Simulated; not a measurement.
## Localised basis functions on random alloy of the zinc-blende GaP-InP line, x = 0.25 (64 atoms)

Wanted: errors and times of a linear-scaling basis for random alloy of the zinc-blende GaP-InP line, x = 0.25 (64 atoms). A setting counts as converged where the r.m.s. difference of forces stays under 1 % of the r.m.s. force.

Main program and level: unnamed code; Kohn-Sham DFT, PBE, PAW (set soft_2), plane waves.

## 1. Set-up

The cell holds 64 atoms: 24 Ga, 32 P and 8 In. Cell: a = 11.245 Å, b = 11.245 Å, c = 11.245 Å, α = 90.0°, β = 90.0°, γ = 90.0°. It derives from GaP (zinc-blende GaP-InP) and InP, repeated 2×2×2. Zinc-blende GaP-InP: 64 atoms, 8 of 32 Ga sites given to In at random, cell and internal coordinates interpolated linearly between the end members (Vegard's rule); not relaxed, displaced by a Gaussian of 0.02 Å. Lattice constants are starting values near those of PBE.

Before any run, some limits are plain. The host structure and its lattice constant were typed by rule, without a check against the phase diagram. Only the Γ point is sampled, in a cell whose shortest periodic width is 11 Å.

## 2. Plane-wave single point

The first run uses the default basis; a harder plane-wave run follows as the reference for the support functions.

Input file input.yaml:

```yaml
crystal:
  lattice:
    - [11.245, 0.0, 0.0]
    - [0.0, 11.245, 0.0]
    - [0.0, 0.0, 11.245]
  atoms:
    - { symbol: Ga, position: [0.00289, 0.99891, 0.99906] }
    - { symbol: P, position: [0.12309, 0.12654, 0.12091] }
    - { symbol: Ga, position: [0.0031, 0.24865, 0.25057] }
    - { symbol: P, position: [0.12456, 0.3776, 0.37134] }
    - { symbol: Ga, position: [0.24943, 0.99932, 0.25202] }
    - { symbol: P, position: [0.37304, 0.12469, 0.37344] }
    - { symbol: Ga, position: [0.25008, 0.25104, 0.99804] }
    - { symbol: P, position: [0.37704, 0.3766, 0.12589] }
    - { symbol: In, position: [0.0016, 0.99878, 0.49978] }
    - { symbol: P, position: [0.12334, 0.12452, 0.62594] }
    - { symbol: Ga, position: [0.99877, 0.24929, 0.74878] }
    - { symbol: P, position: [0.1235, 0.37381, 0.87498] }
    - { symbol: Ga, position: [0.24801, 0.00042, 0.75295] }
    - { symbol: P, position: [0.37632, 0.12466, 0.87342] }
    - { symbol: Ga, position: [0.24867, 0.25301, 0.50009] }
    - { symbol: P, position: [0.37387, 0.37534, 0.62874] }
    - { symbol: Ga, position: [0.00021, 0.5011, 0.00053] }
    - { symbol: P, position: [0.12437, 0.62297, 0.12438] }
    - { symbol: In, position: [0.99963, 0.75104, 0.25149] }
    - { symbol: P, position: [0.12666, 0.87551, 0.37657] }
    - { symbol: Ga, position: [0.24866, 0.50223, 0.25091] }
    - { symbol: P, position: [0.37447, 0.62587, 0.37487] }
    - { symbol: Ga, position: [0.25201, 0.7527, 0.00389] }
    - { symbol: P, position: [0.37252, 0.87243, 0.1241] }
    - { symbol: In, position: [0.00028, 0.50156, 0.50056] }
    - { symbol: P, position: [0.1214, 0.62446, 0.62647] }
    - { symbol: In, position: [0.00041, 0.75136, 0.7496] }
    - { symbol: P, position: [0.12464, 0.87533, 0.87573] }
    - { symbol: Ga, position: [0.25035, 0.50021, 0.74881] }
    - { symbol: P, position: [0.37567, 0.62522, 0.87701] }
    - { symbol: In, position: [0.25213, 0.75033, 0.49933] }
    - { symbol: P, position: [0.37386, 0.87575, 0.62514] }
    - { symbol: Ga, position: [0.49939, 8.0e-05, 0.9989] }
    - { symbol: P, position: [0.62624, 0.1242, 0.12718] }
    - { symbol: Ga, position: [0.50072, 0.25106, 0.24805] }
    - { symbol: P, position: [0.6253, 0.37632, 0.3733] }
    - { symbol: Ga, position: [0.74953, 6.0e-05, 0.24756] }
    - { symbol: P, position: [0.87556, 0.1265, 0.37347] }
    - { symbol: Ga, position: [0.75062, 0.24767, 0.99993] }
    - { symbol: P, position: [0.87213, 0.37699, 0.12573] }
    - { symbol: Ga, position: [0.49996, 0.99862, 0.50227] }
    - { symbol: P, position: [0.6285, 0.1217, 0.6272] }
    - { symbol: Ga, position: [0.50289, 0.2506, 0.74787] }
    - { symbol: P, position: [0.62654, 0.37468, 0.87393] }
    - { symbol: Ga, position: [0.74781, 0.00098, 0.75141] }
    - { symbol: P, position: [0.87389, 0.12593, 0.87296] }
    - { symbol: Ga, position: [0.75143, 0.25008, 0.49967] }
    - { symbol: P, position: [0.87482, 0.37655, 0.62633] }
    - { symbol: Ga, position: [0.50094, 0.50024, 0.00014] }
    - { symbol: P, position: [0.6261, 0.62541, 0.12621] }
    - { symbol: Ga, position: [0.49945, 0.74567, 0.25185] }
    - { symbol: P, position: [0.62889, 0.87578, 0.37482] }
    - { symbol: In, position: [0.74976, 0.49979, 0.25003] }
    - { symbol: P, position: [0.873, 0.62408, 0.37323] }
    - { symbol: Ga, position: [0.75044, 0.74947, 0.00088] }
    - { symbol: P, position: [0.87469, 0.87675, 0.12538] }
    - { symbol: In, position: [0.5039, 0.49663, 0.49885] }
    - { symbol: P, position: [0.6266, 0.6295, 0.62456] }
    - { symbol: In, position: [0.50008, 0.7496, 0.75237] }
    - { symbol: P, position: [0.62449, 0.87621, 0.87443] }
    - { symbol: Ga, position: [0.74774, 0.50056, 0.75089] }
    - { symbol: P, position: [0.8773, 0.6248, 0.8739] }
    - { symbol: Ga, position: [0.751, 0.75043, 0.5005] }
    - { symbol: P, position: [0.87487, 0.87706, 0.62566] }
kpoints:
  mp_grid: { grid: [1, 1, 1] }
hamiltonian:
  xc: pbe
scf:
  occupations: { method: fixed }
output:
  forces: true
  stress: true
  populations: true
  dos:
    method: { smearing: { sigma: 0.08 } }
    de: 0.1
    projected: { site_lists: { Ga: [Ga], In: [In], P: [P] } }
  eigenvalues: true
  write_density: true
  write_potential: true
  volumetric_format: npy
  elf: true
```

Command:

```
$ dft run input.yaml --threads 4 --pin off --max-ram 8192MiB --backend cpu --events-out ev --progress --plain --runs-dir out
```

Numbers of over 12 decimals in the logs are rounded to 6 here.

Log:

```text
Engine: dft, aarch64-unknown-linux-gnu
Pseudopotentials: kind: paw
Pseudopotential: Ga, paw, valence charge 13, recommended cutoff 420 eV (normal), Ga.paw
Pseudopotential: P, paw, valence charge 5, recommended cutoff 420 eV (normal), P.paw
Pseudopotential: In, paw, valence charge 13, recommended cutoff 420 eV (normal), In.paw
[... 5 lines on functional and potentials left out ...]
Crystal: 64 atoms, lattice volume = 1421.931 Å³
Basis set: ecut = 420 eV, 27825 PW (Γ), exchange–correlation on 160×160×160 points (8 copies of the dense FFT grid, shifted against one another)
Bands: 352, of which v1, the nominal top of the filled ones, is band 288 counted from 1 (287 counted from 0)
Symmetry: 1 space group operations
Space group: P1 (ITA 1), of the structure as read, at distance tolerance 1.1e-4 Å
k-points: 1
[... 7 lines on functional and potentials left out ...]
Initial density: superposition of atomic densities (neutral atoms: chi_scale 0, normalization atom), corrected by the library's trained network
Initial wavefunctions: pseudopotential atomic-orbital guess
Functional: x = pbe(κ = 0.804, μ = 0.219515), c = pbe(β = 0.066725)
SCF iter   1: F=—  HF=-159772.978446 eV  |F-HF|=—  |Δ(HF+E_count)|=         —  Δρ=1.51e-3  dr2=3.09e-2  ethr=1.77e-3  ⟨swp⟩=6.0  Hψ=1234  notcnv=0  defer=61
preconditioner: auto → Resta (q_TF=auto, 2.347 Å⁻¹)  ε∞=4.0  [insulator: Δε(μ)=1.077 eV  Ē_g=13.712 eV  n_scr=304 (ndim 8)  ℏωp=23.6 eV  f_vac=0.019  ε∞_Penn≈4.0]
SCF iter   2: F=—  HF=-159772.935144 eV  |F-HF|=—  |Δ(HF+E_count)|=   4.33e-2  Δρ=5.99e-4  dr2=5.66e-3  ethr=5.37e-6  ⟨swp⟩=3.0  Hψ=697  notcnv=0  defer=62
SCF iter   3: F=—  HF=-159772.936029 eV  |F-HF|=—  |Δ(HF+E_count)|=   8.85e-4  Δρ=3.36e-4  dr2=9.23e-4  ethr=9.83e-7  ⟨swp⟩=2.0  Hψ=583  notcnv=0  defer=62
SCF iter   4: F=—  HF=-159772.935426 eV  |F-HF|=—  |Δ(HF+E_count)|=   6.03e-4  Δρ=1.18e-4  dr2=1.73e-4  ethr=1.60e-7  ⟨swp⟩=2.0  Hψ=581  notcnv=0  defer=62
SCF iter   5: F=—  HF=-159772.935540 eV  |F-HF|=—  |Δ(HF+E_count)|=   1.14e-4  Δρ=3.60e-5  dr2=1.61e-5  ethr=3.01e-8  ⟨swp⟩=2.0  Hψ=581  notcnv=0  defer=62
SCF iter   6: F=—  HF=-159772.934402 eV  |F-HF|=—  |Δ(HF+E_count)|=   1.14e-3  Δρ=1.53e-5  dr2=2.54e-6  ethr=2.79e-9  ⟨swp⟩=2.0  Hψ=465  notcnv=0  defer=62
SCF iter   7: F=—  HF=-159772.934404 eV  |F-HF|=—  |Δ(HF+E_count)|=   2.03e-6  Δρ=3.58e-6  dr2=4.39e-7  ethr=4.40e-10  ⟨swp⟩=3.0  Hψ=582  notcnv=0  defer=62
SCF iter   8: F=-159772.934404 eV  HF=-159772.934404 eV  |F-HF|=7.44e-8  |Δ(HF+E_count)|=   7.92e-8  Δρ=2.24e-6  dr2=4.89e-8  ethr=1.74e-11  ⟨swp⟩=28.0  Hψ=4135  notcnv=0
SCF 1 converged in 8 iterations: F = -159772.934404 eV  dr2 = 4.89e-8
  greatest PAW one-centre occupation: 0.994 electrons in one spin orbital (limit 2), on the Ga atom at site 14 (counted from 0), in its partial waves of l = 2
SCF converged after 8 iterations
Free energy (F): -159772.934404 eV
Harris-Foulkes:  -159772.934404 eV  (|F-HF|=7.44e-8)
Internal energy: -159772.934404 eV  (E = F + TS)
E sigma→0 (E₀):  -159772.934404 eV
Fermi energy:    6.729144 eV
--- Per-component energies (eV) ---
  E_band       = -2008.737754
  E_kinetic    = 6966.871051
  E_local      = -64902.975035  (includes V_loc(G=0)·N_el)
  E_nonlocal   = 14235.821246
  E_hartree    = 29203.544988
  E_xc         = -5334.717556
  E_vxc        = -4113.949813  (∫ρ·V_xc dr)
  E_paw        = -99228.510716  (= ΣΔE_a)
  E_vpaw       = -12601.556105  (= ΣTr[D̂ρ^β])
  E_aug_tail   = -0.002285  (compensation charges beyond the density's cutoff)
  E_ewald      = -40712.966097
  E_smearing   = -0.000000  (= −TS)
  E_closure    = -0.000000  (closes the sum)
  Σ components = -159772.934404   (vs F -159772.934404, Δ=0.00e0)
--- Forces (eV/Å), atoms counted from 1 ---
  atom   1  Ga    -0.44898644     0.22828414    -0.04183410
  atom   2  P      0.36255773    -0.18624584     0.38471161
  atom   3  Ga    -0.37938119     0.18765514    -0.34773257
  atom   4  P      0.87041123    -0.93380935    -0.42636663
  atom   5  Ga    -0.09830306     0.11522434    -0.39920885
  atom   6  P      0.28629956     0.16477200     0.25837300
  atom   7  Ga     0.14530681     0.01301656     0.05780380
  atom   8  P     -0.24406937    -0.04021758    -0.11219060
  atom   9  In    -0.36268011     0.33935157    -0.10386764
  atom  10  P      1.03534066     1.03660318     0.81137762
  atom  11  Ga    -0.00022579     0.08809100     0.10864883
  atom  12  P      0.08051194     0.18776653    -0.10936094
  atom  13  Ga     0.18056612     0.11778846    -0.19733866
  atom  14  P     -0.01745949     0.15815304     0.09012110
[...]
atom  63  Ga     0.15856888     0.10874901    -0.05300886
  atom  64  P     -1.78233095    -0.10769498     0.00845207
  max |Σ_I F_I| component: 3.34e-6 eV/Å
--- Stress (GPa, compression-positive) ---
        1.020692       0.050226      -0.124047
        0.050226       1.052236       0.237455
       -0.124047       0.237455       1.078714
  P = ⅓ Tr σ = 1.0505 GPa (10.505 kbar)
--- Band table (eV) ---
  k-point 0: bands = ["-7.9402", "-7.9361", "-7.9332", "-7.9249", [... 336 levels ...], "11.3816", "11.3946", "11.4077", "11.4238", "11.4646", "11.4910", "11.9645", "11.9879", "12.0207", "12.0363", "12.0533", "12.0750"]
--- Löwdin populations: 64 sites ---
  site symbol       q [e]
     0     Ga     12.9116
     1      P      5.0419
     2     Ga     12.9100
[...]
63      P      5.1626
  spilling = 0.002575 (of n_electrons = 576.000000)
```

Wall time 20 s (4 threads of Arm Neoverse V2, shared host); peak memory 1.8 GiB.

In the SCF lines HF is the Harris–Foulkes energy and dr2 the Hartree energy of the density residual, in eV; the loop may stop once dr2 is under the threshold and the program's other checks hold. Hψ counts applications of the Hamiltonian.

The run gave:

| Quantity | Value |
| --- | --- |
| free energy | -159772.9344 eV |
| free energy per atom | -2496.4521 eV/atom |
| SCF cycles | 8 |
| pressure | 1.051 GPa |
| r.m.s. force component | 0.5674 eV/Å |
| longest force | 2.308 eV/Å |
| Fermi energy | 6.729 eV |
| gap (highest filled to lowest empty level) | 1.064 eV |
| spilling of the projection | 0.002575 |

The r.m.s. force component of 0.57 eV/Å and the pressure of 1.1 GPa set the scale for the differences below.

## 3. Plane waves at 750 eV (750 eV)

A harder cutoff gives the support functions a reference with less basis error.

input.yaml, the sections that differ from step 2:

```yaml
output:
  forces: true
  eigenvalues: true
basis:
  ecutwfc: "750 eV"
# crystal, kpoints, hamiltonian, scf: as in step 2
```

Log:

```text
[...]
Crystal: 64 atoms, lattice volume = 1421.931 Å³
Basis set: ecut = 750 eV, 66539 PW (Γ), exchange–correlation on 216×216×216 points (8 copies of the dense FFT grid, shifted against one another)
Bands: 352, of which v1, the nominal top of the filled ones, is band 288 counted from 1 (287 counted from 0)
Symmetry: 1 space group operations
[...]
k-points: 1
[...]
SCF iter   1: F=—  HF=-159773.051700 eV  |F-HF|=—  |Δ(HF+E_count)|=         —  Δρ=1.70e-3  dr2=3.36e-2  ethr=1.77e-3  ⟨swp⟩=6.0  Hψ=1269  notcnv=0  defer=61
[...]
SCF iter   3: F=—  HF=-159773.009972 eV  |F-HF|=—  |Δ(HF+E_count)|=   1.40e-3  Δρ=4.62e-4  dr2=1.68e-3  ethr=1.00e-6  ⟨swp⟩=2.0  Hψ=583  notcnv=0  defer=43
automatic band count: iteration 3 solves 333 bands in place of 352: the levels show a gap, and the empty bands left out lie too high to hold charge; the band table lists the bands solved (type scf.n_extra_bands for more)
SCF iter   4: F=—  HF=-159773.008580 eV  |F-HF|=—  |Δ(HF+E_count)|=   1.39e-3  Δρ=1.62e-4  dr2=2.68e-4  ethr=2.92e-7  ⟨swp⟩=2.0  Hψ=516  notcnv=0  defer=43
[...]
SCF iter   9: F=-159773.009560 eV  HF=-159773.009560 eV  |F-HF|=2.25e-8  |Δ(HF+E_count)|=   9.14e-9  Δρ=9.47e-7  dr2=1.29e-8  ethr=1.74e-11  ⟨swp⟩=20.0  Hψ=2231  notcnv=0
SCF 1 converged in 9 iterations: F = -159773.009560 eV  dr2 = 1.29e-8
[...]
SCF converged after 9 iterations
Free energy (F): -159773.009560 eV
[...]
Internal energy: -159773.009560 eV  (E = F + TS)
E sigma→0 (E₀):  -159773.009560 eV
Fermi energy:    6.728604 eV
[...]
Σ components = -159773.009560   (vs F -159773.009560, Δ=0.00e0)
--- Forces (eV/Å), atoms counted from 1 ---
  atom   1  Ga    -0.44893453     0.22820082    -0.04183785
  atom   2  P      0.36253130    -0.18621581     0.38465932
  atom   3  Ga    -0.37934974     0.18764956    -0.34764595
  atom   4  P      0.87005824    -0.93346584    -0.42603301
[...]
atom  64  P     -1.78164471    -0.10768310     0.00846970
  max |Σ_I F_I| component: 1.49e-6 eV/Å
--- Band table (eV) ---
[...]
```

It took 29 s on 4 threads; peak memory 3.6 GiB; 1.8 min of CPU time.

Forces differ from the reference by 0.20 meV/Å r.m.s., 0.036 % of their size, well within a tolerance of 1 %; the energy by -1.2 meV/atom. It took 29 s and 9 cycles; the reference's time can't be set against it, since the two runs asked for unlike analyses.

## 4. Support functions medium

The cell is solved in localised support functions. Besides, the program derives a nominal cutoff of 420 eV for this run, against the reference's 750.

This step: Kohn-Sham DFT, PBE, PAW (set soft_2), localised support functions (medium).

input.yaml, the sections that differ from step 3:

```yaml
scf:
  occupations: { method: fixed }
  eigensolver: { kind: { support_functions: { accuracy: medium } } }
  max_iter: 150
# crystal, kpoints, hamiltonian, output: as in step 3
# basis: removed
```

Log:

```text
Warning: scf.eigensolver.kind.support_functions: disabling space-group detection — the functions' gradient is summed over unrotated k-points, so no spatial operation reduces the k-mesh or symmetrises the density; time reversal is kept, so that k and −k are solved as one point where they differ and the mesh holds both, and exact exchange and, on two spinor components, a DFT+U term hold to it where the run has them: [...]
settings of this run that can trade accuracy for cost: scf.eigensolver.kind.support_functions [...]
[...]
Crystal: 64 atoms, lattice volume = 1421.931 Å³
Basis set: ecut = 420 eV, 27825 PW (Γ), exchange–correlation on 160×160×160 points (8 copies of the dense FFT grid, shifted against one another)
Bands: 346, of which v1, the nominal top of the filled ones, is band 288 counted from 1 (287 counted from 0)
Symmetry: 1 space group operations
k-points: 1
[...]
SCF iter   1: F=—  HF=-159743.905503 eV  |F-HF|=—  |Δ(HF+E_count)|=         —  Δρ=3.61e-2  dr2=1.49e1  ethr=1.00e-1
[...]
SCF iter  24: F=—  HF=-159772.998131 eV  |F-HF|=—  |Δ(HF+E_count)|=   4.29e-4  Δρ=1.08e-5  dr2=1.65e-6  ethr=6.12e-10  κ⁻¹=1.9e-5(r=7)
SCF iter  25: F=-159772.998130 eV  HF=-159772.998131 eV  |F-HF|=2.34e-7  |Δ(HF+E_count)|=   5.87e-7  Δρ=5.54e-6  dr2=3.27e-7  ethr=2.87e-10
SCF 1 converged in 25 iterations: F = -159773.013484 eV  dr2 = 3.27e-7
[...]
SCF converged after 25 iterations
Stability not checked: this state was not tested for a lower state beside it, because the mixer in use, unlike msr1, does not test its closes by its own steps (another_mixer; see scf.mixing.algorithm and scf.lower_state_search)
Free energy (F): -159773.013484 eV
[...]
Internal energy: -159773.013484 eV  (E = F + TS)
E sigma→0 (E₀):  -159773.013484 eV
Fermi energy:    6.728550 eV
[...]
Σ components = -159773.013484   (vs F -159773.013484, Δ=0.00e0)
--- Forces (eV/Å), atoms counted from 1 ---
  atom   1  Ga    -0.44914762     0.22821325    -0.04188483
  atom   2  P      0.36254909    -0.18622219     0.38467277
  atom   3  Ga    -0.37943566     0.18746502    -0.34757954
  atom   4  P      0.87005092    -0.93365492    -0.42637893
[...]
atom  64  P     -1.78170815    -0.10746558     0.00839135
  max |Σ_I F_I| component: 4.87e-4 eV/Å
--- Band table (eV) ---
[...]
```

The job ended after 2.9 min (4 threads; peak memory 3.3 GiB; 11 min of CPU time).

The program notes that the band table was not solved further than the SCF left it and it switched symmetry off.

Keys that differ from the reference: basis.ecutwfc removed, support_functions.accuracy = "medium" and scf.max_iter = 150.

Forces differ from the reference by 0.16 meV/Å r.m.s., 0.029 % of their size, well within a tolerance of 1 %; the energy by -0.061 meV/atom. It took 6.1 times the reference's time (shared host, so rough). The two runs also began from different starting densities, which bears on cycles and time.

## 5. Support functions low

The cell is solved in localised support functions. Besides, the program derives a nominal cutoff of 420 eV for this run, against the reference's 750.

This step: Kohn-Sham DFT, PBE, PAW (set soft_2), localised support functions (low).

input.yaml, the sections that differ from step 4:

```yaml
scf:
  occupations: { method: fixed }
  eigensolver: { kind: { support_functions: { accuracy: low } } }
  max_iter: 150
# crystal, kpoints, hamiltonian, output: as in step 4
```

Log:

```text
[...]
Crystal: 64 atoms, lattice volume = 1421.931 Å³
Basis set: ecut = 420 eV, 27825 PW (Γ), exchange–correlation on 160×160×160 points (8 copies of the dense FFT grid, shifted against one another)
Bands: 346, of which v1, the nominal top of the filled ones, is band 288 counted from 1 (287 counted from 0)
Symmetry: 1 space group operations
k-points: 1
[...]
SCF iter   1: F=—  HF=-159743.905503 eV  |F-HF|=—  |Δ(HF+E_count)|=         —  Δρ=3.61e-2  dr2=1.49e1  ethr=1.00e-1
[...]
SCF iter  20: F=—  HF=-159772.996167 eV  |F-HF|=—  |Δ(HF+E_count)|=   6.17e-4  Δρ=4.11e-5  dr2=2.08e-5  ethr=4.32e-9  κ⁻¹=2.0e-6(r=7)
SCF iter  21: F=-159772.996719 eV  HF=-159772.996728 eV  |F-HF|=9.28e-6  |Δ(HF+E_count)|=   5.61e-4  Δρ=2.83e-5  dr2=9.87e-6  ethr=3.60e-9
SCF 1 converged in 21 iterations: F = -159773.013482 eV  dr2 = 9.87e-6
[...]
SCF converged after 21 iterations
[...]
Free energy (F): -159773.013482 eV
[...]
Internal energy: -159773.013482 eV  (E = F + TS)
E sigma→0 (E₀):  -159773.013482 eV
Fermi energy:    6.728781 eV
[...]
Σ components = -159773.013482   (vs F -159773.013482, Δ=0.00e0)
--- Forces (eV/Å), atoms counted from 1 ---
  atom   1  Ga    -0.44910769     0.22815809    -0.04200498
  atom   2  P      0.36258668    -0.18613125     0.38470338
  atom   3  Ga    -0.37940827     0.18742299    -0.34755647
  atom   4  P      0.87011901    -0.93372670    -0.42644117
[...]
atom  64  P     -1.78176517    -0.10748134     0.00842039
  max |Σ_I F_I| component: 4.08e-4 eV/Å
--- Band table (eV) ---
[...]
```

Run time: 2.6 min. Hardware: 4 threads; peak memory 3.3 GiB; 10 min of CPU time.

Keys that differ from the reference: basis.ecutwfc removed, support_functions.accuracy = "low" and scf.max_iter = 150.

Forces differ from the reference by 0.20 meV/Å r.m.s., 0.036 % of their size, well within a tolerance of 1 %; the energy by -0.061 meV/atom. It took 5.5 times the reference's time (shared host, so rough). The two runs also began from different starting densities, which bears on cycles and time.

(Part 1 of 3 ends here.)

[Logs are printed without paths, hosts, clocks, repeated set-up lines and the standing remarks that a program may print on its own settings, such as how far it seeks lower states.]

[Hosts, paths, dates, database ids (printed as entryN), source tags and the programs' standing remarks are cut or masked in the printed files.]
